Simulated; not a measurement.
# Calculated records

**AsPb3N (built on the sites of a database entry of Ca3SbN): relaxing the cell for a phonon run**

Symmetry: Pm-3m, No. 221, cubic system. Conventional cell: a = 5.500 Å, b = 5.500 Å, c = 5.500 Å, α = 90.00°, β = 90.00°, γ = 90.00°. Pb has 2 As at 2.75 Å nearest. Nearest to As lie 6 Pb at 2.75 Å. Nearest to N lie 12 Pb at 3.89 Å. Farther neighbours and most contacts between anions are not listed.

```yaml
method: DFT r2SCAN, scalar-relativistic, plane waves, PAW
program: unnamed code
settings_of_one_run: cutoff 500 eV, 8×8×8 k-mesh, Methfessel-Paxton occupations, smearing width 0.2 eV, PAW set soft 2
cost: 4 runs, 1.8 min in all on 4 threads of Arm Neoverse V1, shared host (the runs of this entry)
notes: The structure was built from a prototype and need not be the compound’s stable phase. Spin-orbit coupling is left out, which can matter for the heavy elements here. The starting cell was built on a prototype and not taken from a measurement, so the phase need not exist.
space_group_after_relaxation_within_0p01_a: Pm-3m
lattice_constant_a: 5.500 Å
lattice_constant_b: 5.500 Å
lattice_constant_c: 5.500 Å
volume_per_atom: 33.3 Å³
```

The forces vanish by symmetry and the pressure is 0.001 GPa, within the tolerances set. The cell now holds 33.27 Å³/atom. The relaxation keeps the symmetry of its start, so it says nothing on stability against lower symmetry.

[Logs are printed without paths, hosts, clocks, repeated set-up lines and the standing remarks that a program may print on its own settings, such as how far it seeks lower states.]

[Hosts, paths, dates, database ids (printed as entryN), source tags and the programs' standing remarks are cut or masked in the printed files.]
